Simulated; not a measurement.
# Phonon-limited resistivity of MgTl in the Bh ordering, part 3 of 4

Each step names its level of theory.

So far, coupling constant λ: step 5 (coupling and resistivity: q 2×2×1, k 6×6×3, scattering 8×8×8) 0.620; step 6 (k-mesh 9×9×4, scattering mesh 12×12×8, q mesh 3×3×2) 0.654. Also resistivity at 300 K (μΩ cm): step 5 9.31; step 6 10.5.

The structure was built from a prototype and need not be the compound's stable phase.

## Step 7: Electron–phonon run: other temperatures

Level of this step: DFT PBE, scalar-relativistic, plane waves, PAW.

The coarse run is repeated with another list of temperatures.

input.yaml reads:

```yaml
crystal:
  lattice:
    - [3.4657024767, 3.0098e-06, 0.0]
    - [-1.7328538449, 3.0013848818, 0.0]
    - [0.0, 0.0, 4.9919873894]
  atoms:
    - { symbol: Mg, position: [0.3333333333, 0.6666666667, 0.25] }
    - { symbol: Tl, position: [0.6666666667, 0.3333333333, 0.75] }
kpoints:
  mp_grid: { grid: [6, 6, 3] }
hamiltonian:
  xc: pbe
scf:
  occupations: { method: methfessel_paxton, width: 0.2 }
output:
  eigenvalues: true
phonons:
  method: dfpt
  qmesh: [2, 2, 1]
  temperatures: { t_max: 1000, t_step: 50 }
  qpath:
    path:
      - [[0.0, 0.0, 0.0], [0.5, 0.0, 0.0], [0.33333333, 0.33333333, 0.0], [0.0, 0.0, 0.0], [0.0, 0.0, 0.5], [0.5, 0.0, 0.5], [0.33333333, 0.33333333, 0.5], [0.0, 0.0, 0.5]]
      - [[0.5, 0.0, 0.5], [0.5, 0.0, 0.0]]
      - [[0.33333333, 0.33333333, 0.5], [0.33333333, 0.33333333, 0.0]]
    npoints: 10
  electrical_resistivity:
    mesh: [8, 8, 8]
    temperatures: [273.15, 293.15, 298.15, 300.0, 350.0]
  electron_occupations: "off"
```

Started as:

```sh
dft run input.yaml --threads 4 --pin off --max-ram 8192MiB --backend cpu --events-out ev --progress --plain --runs-dir out
```

Numbers of over 12 decimals in the logs are rounded to 6 here.

Log:

```text
[...]
Crystal: 2 atoms, lattice volume = 51.926 Å³
Basis set: ecut = 420 eV, 1031 PW (Γ), exchange–correlation on 48×48×72 points (8 copies of the dense FFT grid, shifted against one another)
Bands: 16, of which v1, the nominal top of the filled ones, is band 12 counted from 1 (11 counted from 0)
Symmetry: 12 space group operations
k-points: 14 of 108 (time reversal used)
[...]
SCF iter   1: F=—  HF=-13368.044018 eV  |F-HF|=—  |Δ(HF+E_count)|=         —  Δρ=2.35e-3  dr2=7.86e-3  ethr=1.77e-3  ⟨swp⟩=5.2  Hψ=1095  notcnv=0
[...]
SCF iter   8: F=-13368.040713 eV  HF=-13368.040713 eV  |F-HF|=3.64e-12  |Δ(HF+E_count)|=  1.27e-11  S|Δr|=    0.00e0  Δρ=2.38e-8  dr2=5.15e-13  ethr=1.00e-12  ⟨swp⟩=6.5  Hψ=976  notcnv=0
SCF 1 converged in 8 iterations: F = -13368.040713 eV  dr2 = 5.15e-13
[...]
SCF iter   1: F=—  HF=-13368.044018 eV  |F-HF|=—  |Δ(HF+E_count)|=         —  Δρ=2.35e-3  dr2=7.86e-3  ethr=1.77e-3  ⟨swp⟩=5.2  Hψ=1095  notcnv=0
[...]
SCF iter   8: F=-13368.040713 eV  HF=-13368.040713 eV  |F-HF|=3.64e-12  |Δ(HF+E_count)|=  1.27e-11  S|Δr|=    0.00e0  Δρ=2.34e-8  dr2=5.06e-13  ethr=1.00e-12  ⟨swp⟩=2.4  Hψ=459  notcnv=0
SCF 2 converged in 8 iterations: F = -13368.040713 eV  dr2 = 5.06e-13
[...]
SCF converged after 8 iterations
[...]
Free energy (F): -13368.040713 eV
[...]
Internal energy: -13368.043444 eV  (E = F + TS)
E sigma→0 (E₀):  -13368.041396 eV
Entropy (-TS):   0.002731 eV (1.366 meV/atom)
Fermi energy:    8.237735 eV
[...]
--- Band table (eV; the first three rows and the last of 14) ---
  k-point 0: bands = [... 8 lower, -3.0496, -0.9321, 6.4398, 7.0035, 15.8912, 15.8912, 17.9012, 18.3118]
  k-point 1: bands = [... 8 lower, -3.0527, -0.4919, 3.4074, 11.5490, 16.5733, 16.5733, 17.0837, 18.3633]
  k-point 2: bands = [... 8 lower, -3.0663, -0.4457, 6.9903, 7.3961, 12.2135, 14.4483, 16.2325, 18.3685]
  k-point 13: bands = [... 8 lower, -3.0748, 3.7473, 7.2067, 7.6076, 8.0589, 10.0146, 10.2021, 16.4436]
[...]
ASR residual: 3.757e-5 → 0.000e0 eV/Å²; symmetrization residual: 1.665e-7 eV/Å²
  ASR residual per site (eV/Å²): 1.70e-5 3.76e-5
  Γ frequencies (cm⁻¹): 0.00 0.00 0.00 79.31 79.31 191.86
--- Phonons (arbitrary-q DFPT): 2 irreducible q on the 2×2×1 mesh ---
[...]
interpolated dispersion: 93 rows × 6 modes
[...]
--- Electrical resistivity: potentials and phonons of a 2×2×1 supercell ---
[...]
at the Fermi level of each mesh (of a tensor a third of its trace):
[...]
8×8×8                     0.4184              8.0483    0.6201    0.5094           7.545
          4×4×4                     0.4188              6.1859    0.6217    0.5605           7.644
  resistivity on the deck's mesh, µΩ·cm:
[...]
273.15      8.4499e0              no      8.6924e0      8.6924e0      7.9649e0        8.5199e0          1.0053e1
    293.15      9.0906e0              no      9.3488e0      9.3488e0      8.5743e0        9.1662e0          1.0815e1
    298.15      9.2506e0              no      9.5126e0      9.5126e0      8.7266e0        9.3277e0          1.1006e1
    300.00      9.3098e0              no      9.5732e0      9.5732e0      8.7829e0        9.3875e0          1.1077e1
    350.00      1.0910e1              no      1.1211e1      1.1211e1      1.0307e1        1.1003e1          1.2980e1
[...]
vibrations of 4 cells: unjudged by the run; compare a larger repeat
[...]
```

It took 15 s on 4 threads of Intel Xeon Platinum 8375C at 2.90GHz (Ice Lake), shared host; peak memory 0.78 GiB.

This step gave:

```
zero point energy                                 : 0.03580 eV/cell
highest frequency, solved or plainly interpolated : 191.9 cm⁻¹
Debye temperature (second moment)                 : 201 K
resistivity at 300 K                              : 9.31 μΩ cm, mean of the axes
coupling constant λ                               : 0.6201
density of states at the Fermi level              : 0.4184 states/eV a spin and cell
log mean phonon energy ħω_log                     : 7.545 meV
transport coupling constant λ_tr                  : 0.5277, 0.5277, 0.4728 (xx, yy, zz)
Drude plasma energy                               : 8.074, 8.074, 7.997 eV (xx, yy, zz)
resistivity times mean free path                  : 9.68, 9.68, 10.21 × 10⁻¹⁶ Ω m² (xx, yy, zz)
second-moment phonon energy ħω₂                   : 10.83 meV, from the broadened α²F curve
coupling λ by branch                              : 0.193, 0.147, 0.103, 0.0404, 0.0959, 0.0413 (branches by rank of frequency)
```

The Eliashberg function α²F has structure finer than the step of the table below, so its rows give means over 1 meV, whole bins alone (the curve runs from 0.093 to 23.7 meV). Peaks (meV: height): α²F 7.2: 0.473, 9.0: 0.325, 18.5: 0.606, 20.7: 0.274; α²F tr 7.2: 0.391, 9.0: 0.279, 18.5: 0.393, 20.7: 0.241.

Eliashberg function α²F against phonon energy; means over each step:

| phonon energy (meV) | α²F | α²F tr |
| --- | --- | --- |
| 1 | 0.00136 | 6.6e-4 |
| 2 | 0.0159 | 0.00840 |
| 3 | 0.0566 | 0.0399 |
| 4 | 0.116 | 0.100 |
| 5 | 0.187 | 0.172 |
| 6 | 0.234 | 0.219 |
| 7 | 0.353 | 0.296 |
| 8 | 0.106 | 0.0871 |
| 9 | 0.198 | 0.183 |
| 10 | 0.0433 | 0.0430 |
| 11 | 0.0234 | 0.0197 |
| 12 | 0.0373 | 0.0301 |
| 13 | 0.0547 | 0.0433 |
| 14 | 0.0958 | 0.0773 |
| 15 | 0.118 | 0.0880 |
| 16 | 0.126 | 0.0861 |
| 17 | 0.121 | 0.0779 |
| 18 | 0.221 | 0.143 |
| 19 | 0.298 | 0.193 |
| 20 | 0.0450 | 0.0377 |
| 21 | 0.206 | 0.173 |
| 22 | 0.139 | 0.107 |
| 23 | 0.0550 | 0.0419 |

By its own test the run is not converged in the mesh. λ = 0.620 and 9.31 μΩ cm at 300 K, against 0.620 and 9.31 in the run with q 2×2×1, k 6×6×3, scattering 8×8×8 (+0.0 % and +0.0 %).

## Step 8: Coupling and resistivity: spin–orbit coupling, volume × 1.06

Spin–orbit coupling splits bands near the Fermi level of heavy elements; the run uses the base functional.

This step: DFT PBE, spin-orbit coupling, plane waves, PAW.

input.yaml: that of step 7 with these lines changed.

```diff
@@ -2,5 +2,5 @@
   lattice:
-    - [3.4657024767, 3.0098e-06, 0.0]
-    - [-1.7328538449, 3.0013848818, 0.0]
-    - [0.0, 0.0, 4.9919873894]
+    - [3.5336746839, 3.0689e-06, 0.0]
+    - [-1.7668399997, 3.0602505105, 0.0]
+    - [0.0, 0.0, 5.0898943516]
   atoms:
@@ -12,2 +12,3 @@
   xc: pbe
+  pseudopotentials: { kind: paw_fr }
 scf:
@@ -16,2 +17,5 @@
   eigenvalues: true
+magnetization:
+  noncollinear: true
+  spin_orbit: true
 phonons:
@@ -28,3 +32,3 @@
     mesh: [8, 8, 8]
-    temperatures: [273.15, 293.15, 298.15, 300.0, 350.0]
+    temperatures: [20.0, 50.0, 77.0, 100.0, 150.0, 200.0, 300.0, 400.0, 600.0, 800.0]
   electron_occupations: "off"
```

Log:

```text
[...]
non-collinear run that drives no moment, with spin-orbit: no starting moment large enough to seed its density (crystal.atoms[].spin), no starting occupations that ask for one, no magnetisation constraint and no magnetic field, so the semilocal B_xc is pinned to zero
Crystal: 2 atoms, lattice volume = 55.042 Å³
Basis set: ecut = 420 eV, 1079 PW (Γ), exchange–correlation on 48×48×72 points (8 copies of the dense FFT grid, shifted against one another)
Bands: 32, of which v1, the nominal top of the filled ones, is band 23 counted from 1 (22 counted from 0)
Symmetry: 12 space group operations + 12 with time reversal
k-points: 14 of 108 (time reversal used)
Projection manifold: j_resolved (fully-relativistic pseudo-atomic orbitals)
[...]
SCF iter   1: F=—  HF=-13403.957714 eV  |F-HF|=—  |Δ(HF+E_count)|=         —  Δρ=1.89e-2  dr2=2.41e-1  dr2_m=0.00e0 (ungated)  ethr=3.10e-3  |M|=0.00e0 ∫|m|=0.00e0 μB  |m|>n=0.0e0 m-floor=0.0e0 τ_xc=0.0e0  β_m=0.30  ⟨swp⟩=10.0  Hψ=2601  notcnv=0  defer=5
[...]
SCF iter   9: F=-13403.902020 eV  HF=-13403.902020 eV  |F-HF|=1.82e-12  |Δ(HF+E_count)|=  6.18e-11  S|Δr|=    0.00e0  Δρ=3.16e-8  dr2=3.98e-13  dr2_m=0.00e0 (ungated)  ethr=1.00e-12  |M|=0.00e0 ∫|m|=0.00e0 μB  |m|>n=0.0e0 m-floor=0.0e0 τ_xc=0.0e0  ⟨swp⟩=10.2  Hψ=2256  notcnv=0
SCF 1 converged in 9 iterations: F = -13403.902020 eV  dr2 = 3.98e-13
[...]
WARN: eigensolver did not converge (k=1): 1 band(s) unlocked after 2 eigensolves, warm-restarted (20 sweeps on the last) at ethr=1.61e-12 eV (storage-precision floor; scheduled 1.00e-12 eV) (lowest unlocked band 31, counted from 0; max residual 2.61e-6 eV among the unlocked bands, 2.65e-6 eV over every band; other slots of this pass that fall short are told together in one closing line; warning suppressed until the next SCF loop or pass starts)
[...]
Projection manifold: j_resolved (fully-relativistic pseudo-atomic orbitals)
SCF iter   1: F=—  HF=-13403.957714 eV  |F-HF|=—  |Δ(HF+E_count)|=         —  Δρ=1.89e-2  dr2=2.41e-1  dr2_m=0.00e0 (ungated)  ethr=3.10e-3  |M|=0.00e0 ∫|m|=0.00e0 μB  |m|>n=0.0e0 m-floor=0.0e0 τ_xc=0.0e0  β_m=0.30  ⟨swp⟩=10.0  Hψ=2601  notcnv=0  defer=5
[...]
SCF iter   9: F=-13403.902020 eV  HF=-13403.902020 eV  |F-HF|=3.64e-12  |Δ(HF+E_count)|=  6.18e-11  S|Δr|=    0.00e0  Δρ=3.16e-8  dr2=3.97e-13  dr2_m=0.00e0 (ungated)  ethr=1.00e-12  |M|=0.00e0 ∫|m|=0.00e0 μB  |m|>n=0.0e0 m-floor=0.0e0 τ_xc=0.0e0  ⟨swp⟩=3.0  Hψ=901  notcnv=0
SCF 2 converged in 9 iterations: F = -13403.902020 eV  dr2 = 3.97e-13
[...]
SCF converged after 9 iterations
[...]
Magnetization: |M| = 0.0000 μB,  M = (+0.0000, +0.0000, +0.0000) μB
Absolute magnetization: 0.0000 μB (∫|m|)
  site 0: m = (+0.0000, +0.0000, +0.0000) μB, |m| = 0.0000 μB  (R = 1.35 Å)
  site 1: m = (+0.0000, +0.0000, +0.0000) μB, |m| = 0.0000 μB  (R = 1.35 Å)
Free energy (F): -13403.902020 eV
[...]
Internal energy: -13403.900385 eV  (E = F + TS)
E sigma→0 (E₀):  -13403.901612 eV
Entropy (-TS):   -0.001635 eV (-0.818 meV/atom)
Fermi energy:    7.531306 eV
[...]
--- Band table (eV; the first three rows and the last of 14) ---
  k-point 0: bands = [... 19 lower, -1.2141, 5.8477, 5.8477, 6.2595, 6.2595, 14.1111, 14.1111, 15.3616, ... 5 higher]
  k-point 1: bands = [... 19 lower, -0.7951, 2.9039, 2.9039, 10.6267, 10.6267, 14.5188, 14.5188, 16.0916, ... 5 higher]
  k-point 2: bands = [... 19 lower, -0.7531, 6.3586, 6.3586, 6.6347, 6.6347, 11.2509, 11.2509, 13.4709, ... 5 higher]
  k-point 13: bands = [... 19 lower, 3.1233, 6.2098, 6.5724, 6.8353, 7.2677, 7.4769, 7.5308, 9.2213, ... 5 higher]
[...]
ASR residual: 1.677e-5 → 0.000e0 eV/Å²; symmetrization residual: 9.106e-8 eV/Å²
  ASR residual per site (eV/Å²): 7.49e-6 1.68e-5
  Γ frequencies (cm⁻¹): 0.00 0.00 0.00 66.80 66.80 162.13
--- Phonons (arbitrary-q DFPT): 2 irreducible q on the 2×2×1 mesh ---
[...]
interpolated dispersion: 93 rows × 6 modes
[...]
--- Electrical resistivity: potentials and phonons of a 2×2×1 supercell ---
[...]
at the Fermi level of each mesh (of a tensor a third of its trace):
[...]
8×8×8                     0.4376              7.3698    0.7804    0.6692           6.690
          4×4×4                     2.8839              5.4643    4.6270    7.1074          11.482
  resistivity on the deck's mesh, µΩ·cm:
[...]
20.00     3.2850e-1              no     3.6164e-1     3.6164e-1     2.6222e-1       3.8248e-1         3.5840e-1
     50.00      1.8174e0              no      1.9592e0      1.9592e0      1.5339e0        1.8806e0          2.0284e0
     77.00      3.2813e0              no      3.5132e0      3.5132e0      2.8174e0        3.3384e0          3.7095e0
    100.00      4.5104e0              no      4.8144e0      4.8144e0      3.9022e0        4.5653e0          5.1251e0
    150.00      7.1116e0              no      7.5677e0      7.5677e0      6.1992e0        7.1735e0          8.1159e0
    200.00      9.6587e0              no      1.0263e1      1.0263e1      8.4490e0        9.7354e0          1.1039e1
    300.00      1.4695e1              no      1.5589e1      1.5589e1      1.2908e1        1.4810e1          1.6812e1
    400.00      1.9718e1              no      2.0893e1      2.0893e1      1.7367e1        1.9879e1          2.2560e1
    600.00      2.9833e1              no      3.1570e1      3.1570e1      2.6358e1        3.0108e1          3.4115e1
    800.00      4.0075e1              no      4.2388e1      4.2388e1      3.5449e1        4.0474e1          4.5790e1
[...]
vibrations of 4 cells: unjudged by the run; compare a larger repeat
[...]
```

Elapsed: 67 s, on 4 threads; peak memory 0.98 GiB.

This step gave:

```yaml
volume_per_atom: 27.52 Å³
zero_point_energy: 0.03135 eV/cell
highest_frequency_solved_or_plainly_interpolated: 162.1 cm⁻¹
debye_temperature_second_moment: 175 K
resistivity_at_300_k: 14.7 μΩ cm, mean of the axes
coupling_constant_lambda: 0.7804
density_of_states_at_the_fermi_level: 0.4376 states/eV a spin and cell
log_mean_phonon_energy_omega_log: 6.69 meV
transport_coupling_constant_lambda_tr: 0.6961, 0.6961, 0.6154 (xx, yy, zz)
drude_plasma_energy: 7.277, 7.277, 7.551 eV (xx, yy, zz)
resistivity_times_mean_free_path: 11, 11, 10.6 × 10⁻¹⁶ Ω m² (xx, yy, zz)
second_moment_phonon_energy_omega: 9.632 meV, from the broadened α²F curve
coupling_lambda_by_branch: 0.245, 0.178, 0.13, 0.0512, 0.105, 0.0707 (branches by rank of frequency)
```

Some points of the scattering mesh along the symmetry lines, up to three branches each (those of largest λ), at most 39 rows; the frequencies are those of the scattering step, which can differ from the solved and plainly interpolated ones; single rows converge slowly. Mode couplings:

| q1 | q2 | q3 | branch | ħω (meV) | λ_q | half width (meV) |
| --- | --- | --- | --- | --- | --- | --- |
| 0.375 | 0 | 0 | 1 | 3.95 | 0.326 | 0.00697 |
| 0.375 | 0 | 0 | 2 | 5.19 | 0.182 | 0.00674 |
| 0.375 | 0 | 0 | 5 | 16.94 | 0.202 | 0.0795 |
| 0.25 | 0.25 | 0 | 1 | 5.84 | 0.13 | 0.00608 |
| 0.25 | 0.25 | 0 | 2 | 5.92 | 0.136 | 0.00655 |
| 0.25 | 0.25 | 0 | 5 | 16.81 | 0.165 | 0.0642 |
| 0 | 0 | 0.375 | 1 | 2.47 | 0.466 | 0.00391 |
| 0 | 0 | 0.375 | 2 | 2.47 | 0.466 | 0.00391 |
| 0 | 0 | 0.375 | 6 | 19.19 | 0.168 | 0.0849 |
| 0.25 | 0 | 0.5 | 1 | 4.04 | 0.324 | 0.00729 |
| 0.25 | 0 | 0.5 | 2 | 6.32 | 0.186 | 0.0102 |
| 0.25 | 0 | 0.5 | 3 | 6.55 | 0.15 | 0.00886 |
| 0.375 | 0.25 | 0.5 | 1 | 6.55 | 0.121 | 0.00714 |
| 0.375 | 0.25 | 0.5 | 2 | 6.71 | 0.173 | 0.0107 |
| 0.375 | 0.25 | 0.5 | 3 | 7.85 | 0.0957 | 0.00811 |
| 0.125 | 0.125 | 0.5 | 1 | 3.94 | 0.289 | 0.00615 |
| 0.125 | 0.125 | 0.5 | 2 | 5.67 | 0.154 | 0.00683 |
| 0.125 | 0.125 | 0.5 | 3 | 6.55 | 0.16 | 0.00945 |
| 0.5 | 0 | 0.375 | 1 | 4.93 | 0.166 | 0.00555 |
| 0.5 | 0 | 0.375 | 2 | 6.44 | 0.138 | 0.00787 |
| 0.5 | 0 | 0.375 | 3 | 8.52 | 0.138 | 0.0138 |
| 0.5 | 0 | 0 | 1 | 4.26 | 0.237 | 0.00591 |
| 0.5 | 0 | 0 | 2 | 5.81 | 0.162 | 0.00752 |
| 0.5 | 0 | 0 | 6 | 18.03 | 0.254 | 0.113 |

Some states were left unconverged by the eigensolver. By its own test the run is not converged in the mesh. λ = 0.780 and 14.7 μΩ cm at 300 K, against 0.620 and 9.31 in the run with q 2×2×1, k 6×6×3, scattering 8×8×8 (+25.9 % and +57.9 %). The run's own test puts 270 % between its two finest meshes on the component of the resistivity at 300 K that moves most, more than that change; on the next coarser mesh the mean ρ changes by +48.8 % between the two runs, against +57.9 % on the finest. By the run's own test λ moves by 493 % between its two finest scattering meshes.

(Continued in part 4 of 4.)

[Logs are printed without paths, hosts, clocks, repeated set-up lines and the standing remarks that a program may print on its own settings, such as how far it seeks lower states.]

[Hosts, paths, dates, database ids (printed as entryN), source tags and the programs' standing remarks are cut or masked in the printed files.]
